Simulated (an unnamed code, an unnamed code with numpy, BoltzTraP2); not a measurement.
**Strain and the band edges of LiTlI2 (invented, alpha-NaFeO2 type)**

What does a small strain do to the gap and valleys of LiTlI2 (invented, alpha-NaFeO2 type)? The cell was relaxed beforehand at this level; its volume lies 11.4 % under that of the starting entry.

Calculated with the unnamed code; DFT PBEsol, scalar-relativistic, plane waves, PAW.

Most raw output is cut from this account.

## 1. The structure

It takes space group R-3m (No. 166, trigonal). Conventional cell: a = 4.403 Å, b = 4.403 Å, c = 23.358 Å, α = 90.00°, β = 90.00°, γ = 120.00°. Li has 6 I at 3.01 Å nearest. Tl has 6 I at 3.42 Å nearest. Nearest to I lie 3 Li at 3.01 Å and 3 Tl at 3.42 Å. Farther neighbours and most contacts between anions are not listed.

## 2. Tight relaxation

The runs that follow take small differences, which need a base closer to rest than an ordinary relaxation gives.

File input.yaml:

```yaml
crystal:
  lattice:
    - [2.2016069036, 1.2710983384, 7.7859399732]
    - [-2.2016069036, 1.2710983384, 7.7859399732]
    - [0.0, -2.5421966769, 7.7859399732]
  atoms:
    - { symbol: Li, position: [1.0, 0.0, 0.0] }
    - { symbol: Tl, position: [0.5, 0.5, 0.5] }
    - { symbol: I, position: [0.2645724677, 0.2645724677, 0.2645724677] }
    - { symbol: I, position: [0.7354275323, 0.7354275323, 0.7354275323] }
kpoints:
  mp_grid: { grid: [9, 9, 9] }
hamiltonian:
  xc: pbesol
scf:
  occupations: { method: fixed }
output:
  forces: true
  stress: true
  eigenvalues: true
relax:
  adjacent_minimum: "off"
  f_tol: 0.001
  max_steps: 60
  cell: { stress_tol: 0.01 }
```

Launch:

```sh
dft run input.yaml --threads 2 --pin off --max-ram 5120MiB --backend cpu --events-out ev --progress --plain --runs-dir out
```

Elapsed: 16 s, on 2 threads of AMD EPYC 9R45, shared host; peak memory 0.61 GiB; 30 s of CPU time.

Little changed from the start: no atom moved by 0.005 Å and no cell edge by 0.1 %.

Numbers from this step:

| Quantity | Value |
| --- | --- |
| free energy | -26366.7713 eV |
| pressure | 0.002949 GPa |
| energy per atom | -6591.6928 eV |
| volume per atom | 32.70 Å³ |
| VBM k | 0.4444, 0.4444, 0.4444 |
| CBM k | 0, 0.4444, 0.4444 |
| gap on the ground-state mesh | 1.793 eV |
| direct gap on the ground-state mesh | 2.592 eV |

## 3. Effective masses

The curvature is taken from levels at small steps around each extremum, in 13 directions and at two step lengths.

File input.yaml:

```yaml
crystal:
  lattice:
    - [2.2025097593, 1.2716196024, 7.7832455495]
    - [-2.2025097593, 1.2716196024, 7.7832455495]
    - [0.0, -2.5432392049, 7.7832455495]
  atoms:
    - { symbol: Li, position: [1.0, 0.0, 0.0] }
    - { symbol: Tl, position: [0.5, 0.5, 0.5] }
    - { symbol: I, position: [0.2646264115, 0.2646264115, 0.2646264115] }
    - { symbol: I, position: [0.7353735885, 0.7353735885, 0.7353735885] }
kpoints:
  mp_grid: { grid: [9, 9, 9] }
hamiltonian:
  xc: pbesol
scf:
  occupations: { method: gaussian, width: 0.01 }
  n_extra_bands: 10
output:
  eigenvalues: true
  eigenstates:
    kpoints:
      - [0.0, -0.5, -0.5]
      - [0.002804323, -0.502804323, -0.5]
      - [0.001619076, -0.498380924, -0.503238153]
      - [0.009909936, -0.490090064, -0.490090064]
      - [0.003127815, -0.500838096, -0.50228972]
      - [0.000838096, -0.503127815, -0.49771028]
      - [0.008990338, -0.494975573, -0.492992617]
      - [-0.005024427, -0.508990338, -0.507007383]
      [... 151 more points cut here ...]
checkpoint:
  read: start.run
  write: ck
  compress: false
  write_wavefunctions: false
  write_every: 100000
```

Run time: 8.7 s. Hardware: 2 threads; peak memory 0.64 GiB; 17 s of CPU time.

Numbers from this step:

```
gap                             : 1.714 eV
least direct gap at the extrema : 2.542 eV
```

Principal masses from central differences at 0.008 and 0.03 1/Å; none where several bands meet, where no mass tensor could be fitted or where the gap at the point is too small for a parabola. Band extrema:

| band | point | k1 | k2 | k3 | valleys in the zone | degeneracy | E - E_VBM (eV) | direct gap there (eV) | m1 (m_e) | m2 (m_e) | m3 (m_e) | DOS mass of one valley (m_e) | conductivity mass (m_e) | non-parabolicity (1/eV) |
| --- | --- | --- | --- | --- | --- | --- | --- | --- | --- | --- | --- | --- | --- | --- |
| conduction | F | 0 | -0.5 | -0.5 | 3 | 1 | 1.714 | 3.058 | 0.201 | 0.384 | 0.84 | 0.402 | 0.342 | - |
| conduction | T | -0.5 | -0.5 | -0.5 | 1 | 1 | 2.542 | 2.542 | 0.264 | 0.264 | 0.481 | 0.322 | 0.311 | - |
| valence | T | -0.5 | -0.5 | -0.5 | 1 | 1 | 0 | 2.542 | 0.215 | 0.816 | 0.816 | 0.523 | 0.423 | - |

The refined gap is 1.714 eV, 79 meV under the value on the ground-state mesh, which misses an extremum. Spin–orbit coupling is left out, and with these heavy atoms it can move the edges and change the masses.

## 4. Strained cell: uniform, +0.5 %

Uniform scaling of the cell gives the volume potentials and the stiffness against it.

The cell differs from the one that the last finished run ended in (a 8.188 → 8.229 Å, b 8.188 → 8.229 Å, c 8.188 → 8.229 Å).

File input.yaml:

```yaml
crystal:
  lattice:
    - [2.2135223081, 1.2779777004, 7.8221617772]
    - [-2.2135223081, 1.2779777004, 7.8221617772]
    - [0.0, -2.5559554009, 7.8221617772]
  atoms:
    - { symbol: Li, position: [1.0, 0.0, 0.0] }
    - { symbol: Tl, position: [0.5, 0.5, 0.5] }
    - { symbol: I, position: [0.2646264115, 0.2646264115, 0.2646264115] }
    - { symbol: I, position: [0.7353735885, 0.7353735885, 0.7353735885] }
kpoints:
  mp_grid: { grid: [6, 6, 6] }
hamiltonian:
  xc: pbesol
scf:
  occupations: { method: gaussian, width: 0.01 }
  n_extra_bands: 7
output:
  forces: true
  stress: true
  eigenvalues: true
  eigenstates:
    kpoints: [[0.0, 0.5, 0.5], [0.5, 0.0, 0.5], [0.5, 0.5, 0.0], [0.5, 0.5, 0.5]]
  write_potential: true
  volumetric_format: npy
relax:
  adjacent_minimum: "off"
  f_tol: 0.002
  max_steps: 30
```

Elapsed: 5.3 s, on 2 threads; peak memory 0.5 GiB; 10 s of CPU time.

No atom moved by 0.005 Å in the relaxation.

From the run's Fermi level; bands 1 to 25 are filled. Levels at the listed points:

| k1 | k2 | k3 | band 23 (eV) | band 24 (eV) | band 25 (eV) | band 26 (eV) | band 27 (eV) | band 28 (eV) |
| --- | --- | --- | --- | --- | --- | --- | --- | --- |
| 0 | 0.5 | 0.5 | -3.082 | -2.305 | -2.179 | 0.8852 | 2.644 | 2.788 |
| 0.5 | 0 | 0.5 | -3.082 | -2.305 | -2.179 | 0.8852 | 2.644 | 2.788 |
| 0.5 | 0.5 | 0 | -3.082 | -2.305 | -2.179 | 0.8852 | 2.644 | 2.788 |
| 0.5 | 0.5 | 0.5 | -1.985 | -1.985 | -0.8851 | 1.671 | 3.269 | 3.711 |

The pressure is -0.29 GPa.

## 5. Strained cell: uniform, -0.5 %

The opposite sign, so that central differences cancel the even orders.

The cell differs from the one that the last finished run ended in (a 8.229 → 8.147 Å, b 8.229 → 8.147 Å, c 8.229 → 8.147 Å).

Changes to input.yaml since step 4:

```diff
@@ -2,5 +2,5 @@
   lattice:
-    - [2.2135223081, 1.2779777004, 7.8221617772]
-    - [-2.2135223081, 1.2779777004, 7.8221617772]
-    - [0.0, -2.5559554009, 7.8221617772]
+    - [2.1914972105, 1.2652615044, 7.7443293217]
+    - [-2.1914972105, 1.2652615044, 7.7443293217]
+    - [0.0, -2.5305230088, 7.7443293217]
   atoms:
```

It took 5.4 s on 2 threads; peak memory 0.5 GiB.

No atom moved by 0.005 Å in the relaxation.

From the run's Fermi level; bands 1 to 25 are filled. Levels at the listed points:

| k1 | k2 | k3 | band 23 (eV) | band 24 (eV) | band 25 (eV) | band 26 (eV) | band 27 (eV) | band 28 (eV) |
| --- | --- | --- | --- | --- | --- | --- | --- | --- |
| 0 | 0.5 | 0.5 | -3.186 | -2.351 | -2.223 | 0.8281 | 2.619 | 2.77 |
| 0.5 | 0 | 0.5 | -3.186 | -2.351 | -2.223 | 0.8281 | 2.619 | 2.77 |
| 0.5 | 0.5 | 0 | -3.186 | -2.351 | -2.223 | 0.8281 | 2.619 | 2.77 |
| 0.5 | 0.5 | 0.5 | -2.021 | -2.021 | -0.828 | 1.698 | 3.218 | 3.745 |

The pressure is 0.32 GPa.

## 6. Strained cell: along x, +0.5 %

A stretch along x gives the potentials and stresses for that axis.

The cell differs from the one that the last finished run ended in (a 8.147 → 8.191 Å, b 8.147 → 8.191 Å, c 8.147 → 8.188 Å).

Changes to input.yaml since step 5:

```diff
@@ -2,5 +2,5 @@
   lattice:
-    - [2.1914972105, 1.2652615044, 7.7443293217]
-    - [-2.1914972105, 1.2652615044, 7.7443293217]
-    - [0.0, -2.5305230088, 7.7443293217]
+    - [2.2135223081, 1.2716196024, 7.7832455495]
+    - [-2.2135223081, 1.2716196024, 7.7832455495]
+    - [0.0, -2.5432392049, 7.7832455495]
   atoms:
```

Elapsed: 7.4 s, on 2 threads; peak memory 0.58 GiB; 14 s of CPU time.

No atom moved by 0.005 Å in the relaxation.

From the run's Fermi level; bands 1 to 25 are filled. Levels at the listed points:

| k1 | k2 | k3 | band 23 (eV) | band 24 (eV) | band 25 (eV) | band 26 (eV) | band 27 (eV) | band 28 (eV) |
| --- | --- | --- | --- | --- | --- | --- | --- | --- |
| 0 | 0.5 | 0.5 | -3.118 | -2.321 | -2.194 | 0.876 | 2.643 | 2.791 |
| 0.5 | 0 | 0.5 | -3.118 | -2.321 | -2.194 | 0.876 | 2.643 | 2.791 |
| 0.5 | 0.5 | 0 | -3.144 | -2.323 | -2.213 | 0.8668 | 2.623 | 2.748 |
| 0.5 | 0.5 | 0.5 | -2.011 | -2.003 | -0.8668 | 1.671 | 3.245 | 3.694 |

## 7. Strained cell: along x, -0.5 %

The cell differs from the one that the last finished run ended in (γ 31.4 → 31.1°; other edges change by under 0.2 %).

Changes to input.yaml since step 6:

```diff
@@ -2,4 +2,4 @@
   lattice:
-    - [2.2135223081, 1.2716196024, 7.7832455495]
-    - [-2.2135223081, 1.2716196024, 7.7832455495]
+    - [2.1914972105, 1.2716196024, 7.7832455495]
+    - [-2.1914972105, 1.2716196024, 7.7832455495]
     - [0.0, -2.5432392049, 7.7832455495]
```

Elapsed: 7.3 s, on 2 threads; peak memory 0.58 GiB; 14 s of CPU time.

Hardly anything moved in the relaxation; the energy changed by under 0.2 meV an atom.

From the run's Fermi level; bands 1 to 25 are filled. Levels at the listed points:

| k1 | k2 | k3 | band 23 (eV) | band 24 (eV) | band 25 (eV) | band 26 (eV) | band 27 (eV) | band 28 (eV) |
| --- | --- | --- | --- | --- | --- | --- | --- | --- |
| 0 | 0.5 | 0.5 | -3.142 | -2.329 | -2.203 | 0.8427 | 2.626 | 2.773 |
| 0.5 | 0 | 0.5 | -3.142 | -2.329 | -2.203 | 0.8427 | 2.626 | 2.773 |
| 0.5 | 0.5 | 0 | -3.116 | -2.328 | -2.183 | 0.8519 | 2.647 | 2.817 |
| 0.5 | 0.5 | 0.5 | -1.998 | -1.989 | -0.8427 | 1.703 | 3.248 | 3.736 |

## 8. Strained cell: along z, +0.5 %

A stretch along z gives the potentials and stresses for that axis.

The cell differs from the one that the last finished run ended in (a 8.185 → 8.225 Å, b 8.185 → 8.225 Å, c 8.188 → 8.225 Å).

Changes to input.yaml since step 7:

```diff
@@ -2,5 +2,5 @@
   lattice:
-    - [2.1914972105, 1.2716196024, 7.7832455495]
-    - [-2.1914972105, 1.2716196024, 7.7832455495]
-    - [0.0, -2.5432392049, 7.7832455495]
+    - [2.2025097593, 1.2716196024, 7.8221617772]
+    - [-2.2025097593, 1.2716196024, 7.8221617772]
+    - [0.0, -2.5432392049, 7.8221617772]
   atoms:
```

Wall time 3.9 s (2 threads); peak memory 0.5 GiB.

From the run's Fermi level; bands 1 to 25 are filled. Levels at the listed points:

| k1 | k2 | k3 | band 23 (eV) | band 24 (eV) | band 25 (eV) | band 26 (eV) | band 27 (eV) | band 28 (eV) |
| --- | --- | --- | --- | --- | --- | --- | --- | --- |
| 0 | 0.5 | 0.5 | -3.086 | -2.312 | -2.176 | 0.8615 | 2.643 | 2.801 |
| 0.5 | 0 | 0.5 | -3.086 | -2.312 | -2.176 | 0.8615 | 2.643 | 2.801 |
| 0.5 | 0.5 | 0 | -3.086 | -2.312 | -2.176 | 0.8615 | 2.643 | 2.801 |
| 0.5 | 0.5 | 0.5 | -1.972 | -1.972 | -0.8614 | 1.703 | 3.275 | 3.754 |

## 9. Strained cell: along z, -0.5 %

The cell differs from the one that the last finished run ended in (a 8.225 → 8.151 Å, b 8.225 → 8.151 Å, c 8.225 → 8.151 Å, α 31.1 → 31.4°, β 31.1 → 31.4°, γ 31.1 → 31.4°).

Changes to input.yaml since step 8:

```diff
@@ -2,5 +2,5 @@
   lattice:
-    - [2.2025097593, 1.2716196024, 7.8221617772]
-    - [-2.2025097593, 1.2716196024, 7.8221617772]
-    - [0.0, -2.5432392049, 7.8221617772]
+    - [2.2025097593, 1.2716196024, 7.7443293217]
+    - [-2.2025097593, 1.2716196024, 7.7443293217]
+    - [0.0, -2.5432392049, 7.7443293217]
   atoms:
```

Elapsed: 3.9 s, on 2 threads; peak memory 0.51 GiB.

From the run's Fermi level; bands 1 to 25 are filled. Levels at the listed points:

| k1 | k2 | k3 | band 23 (eV) | band 24 (eV) | band 25 (eV) | band 26 (eV) | band 27 (eV) | band 28 (eV) |
| --- | --- | --- | --- | --- | --- | --- | --- | --- |
| 0 | 0.5 | 0.5 | -3.179 | -2.343 | -2.226 | 0.8527 | 2.622 | 2.757 |
| 0.5 | 0 | 0.5 | -3.179 | -2.343 | -2.226 | 0.8527 | 2.622 | 2.757 |
| 0.5 | 0.5 | 0 | -3.179 | -2.343 | -2.226 | 0.8527 | 2.622 | 2.757 |
| 0.5 | 0.5 | 0.5 | -2.034 | -2.034 | -0.8527 | 1.666 | 3.213 | 3.703 |

## 10. Deformation potentials

Levels of different cells share no zero. Differences between bands need none; single edges are taken against a deep semicore band.

This step: DFT PBEsol, scalar-relativistic, plane waves, PAW (unnamed code with numpy post-processing).

Numbers from this step:

* modulus for uniform scaling (Voigt): 20.3 GPa
* conduction volume potential: 2.854 eV, from the deepest semicore band
* valence volume potential: -0.954 eV, from the deepest semicore band
* longitudinal constants: 26.8, 26.8, 38.4 GPa, along x, y and z of the run's Cartesian frame, ions relaxed
* effective acoustic potentials: 4.28, 2.59 eV, electrons and holes, as the scattering model takes them: the volume part, with a shear part where a uniaxial potential or b and d were obtained; below cubic symmetry the r.m.s. over the strain directions that were run, each counted once
* bulk modulus: 19.2 GPa
* volume deformation potential of the gap: 3.808 eV, dE_gap/dlnV
* pressure coefficient of the gap: -232.9 meV/GPa

Central differences at +-0.005; hydro per unit volume strain; mean over a degenerate set; potential at the nuclei: smooth potential under a Gaussian of 0.2 Å, mean over atoms; neither reference gives absolute potentials. Deformation, by row:

| strain | band | point | kx (Å⁻¹) | ky (Å⁻¹) | kz (Å⁻¹) | dE/d(strain), from the electrostatic potential at the nuclei (eV) | the same from the deepest semicore band (eV) | lowest branch less the mean (eV) | highest branch less the mean (eV) |
| --- | --- | --- | --- | --- | --- | --- | --- | --- | --- |
| hydro | conduction | F | 0.713 | 0.412 | -0.269 | - | 2.854 | - | - |
| hydro | valence | T | 0 | 0 | -0.404 | - | -0.954 | - | - |
| xx | conduction | F | 0.713 | 0.412 | -0.269 | - | 6.307 | - | - |
| xx | conduction | F | 0 | -0.824 | -0.269 | - | 4.469 | - | - |
| xx | valence | T | 0 | 0 | -0.404 | - | 0.576 | - | - |
| zz | conduction | F | 0.713 | 0.412 | -0.269 | - | -1.867 | - | - |
| zz | valence | T | 0 | 0 | -0.404 | - | -3.622 | - | - |

One per cent more volume, by uniform scaling, moves the gap of 1.71 eV by +38 meV.

## 11. Summary of results

* modulus for uniform scaling (Voigt): 20.3 GPa
* conduction volume potential: 2.854 eV, from the deepest semicore band
* valence volume potential: -0.954 eV, from the deepest semicore band
* longitudinal constants: 26.8, 26.8, 38.4 GPa, along x, y and z of the run's Cartesian frame, ions relaxed
* effective acoustic potentials: 4.28, 2.59 eV, electrons and holes, as the scattering model takes them: the volume part, with a shear part where a uniaxial potential or b and d were obtained; below cubic symmetry the r.m.s. over the strain directions that were run, each counted once
* bulk modulus: 19.2 GPa
* volume deformation potential of the gap: 3.808 eV, dE_gap/dlnV
* pressure coefficient of the gap: -232.9 meV/GPa

The gap changes by 3.81 eV per unit of uniform volume strain, and by -233 meV per GPa of hydrostatic pressure. Uniform shrinking of the cell narrows the gap. Pressure strains the axes unevenly, so the pressure coefficient follows from the strain along each axis and is not the volume potential over the bulk modulus. Differences between bands need no reference. Shifts of a single edge depend on the reference, and the one used here is not absolute. Spin–orbit coupling is left out, which can shift and split bands of the heavier elements. The structure was built on a prototype and is not known to exist; its stability against other structures was not tested. Below cubic symmetry pressure strains the axes unequally, so the pressure coefficient is built from the potentials along the axes and differs from −a/B.

[Launcher and loader lines and one remark on files are left out of these logs.]

[Logs are printed without paths, hosts, clocks, repeated set-up lines and the standing remarks that a program may print on its own settings, such as how far it seeks lower states.]

[Hosts, paths, dates, database ids (printed as entryN), source tags and the programs' standing remarks are cut or masked in the printed files.]
